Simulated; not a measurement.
# A thicker film of GaN (10-10) from four thinner ones

In a field along its normal an insulating film takes a dipole p. Written as a length, p/(ε₀AE), it should grow by 1 − 1/ε for each ångström added.

**Method.** Plane waves with PAW datasets (the program's set soft_2), PBEsol; wurtzite films relaxed at a bulk in-plane lattice constant near the measured one, then held in weak fields of both signs with a dipole correction (A is the cell's area, E the outer field).

| run | distance between the outer atoms (Å) | p/(ε₀AE) (Å) |
| --- | --- | --- |
| 3 units | 6.380 | 7.436 |
| 4 units | 9.134 | 9.724 |
| 5 units | 11.888 | 12.004 |
| 6 units | 14.641 | 14.285 |
| 8 units | 20.148 | ? |

Q: Estimate the withheld value from the rows shown.

A least-squares line through the 4 rows shown has slope 0.8290 and intercept 2.1488; no row lies more than 0.003 Å off it. That slope means ε = 1/(1 − 0.8290) = 5.85. At 20.148 it gives 0.8290 × 20.148 + 2.1488 = 18.851 Å, beyond the rows fitted. Rounding and scatter of the rows alone allow about ±0.007 Å there.

The run itself gives 18.849 Å: a miss of −0.002 Å, or 0.0 % of the value. The length is met to within 1 %, though ε is more sensitive than the length: the two thickest films give ε = 5.84.

Caveats: This is the electronic response alone. A unit is one step of the cut along the normal (a plane, a pair of planes or a cell), and the layers relax along it, away from their bulk spacing where the functional's lattice constant differs from the one held.

Measured cost of this study's runs, whether or not they are used above (PBEsol, GaN, k-mesh 8×6×1, cutoff 420 eV), all on 4 threads of Arm Neoverse V1, shared host:

| run | atoms | runs | wall time |
| --- | --- | --- | --- |
| relaxation of atoms | 12 | 3 | 59 s to 1.7 min each |
| SCF | 12 | 3 | 21 to 27 s each |
| relaxation of atoms | 16 | 1 | 2.8 min |
| SCF | 16 | 3 | 38 to 46 s each |
| relaxation of atoms | 20 | 3 | 2.7 to 4.7 min each |
| SCF | 20 | 3 | 59 to 74 s each |
| relaxation of atoms | 24 | 3 | 3.7 to 6.5 min each |
| SCF | 24 | 3 | 86 s to 1.7 min each |
| relaxation of atoms | 32 | 1 | 11 min |
| SCF and DOS | 32 | 1 | 2.5 min |
| SCF | 32 | 2 | 3 min each |
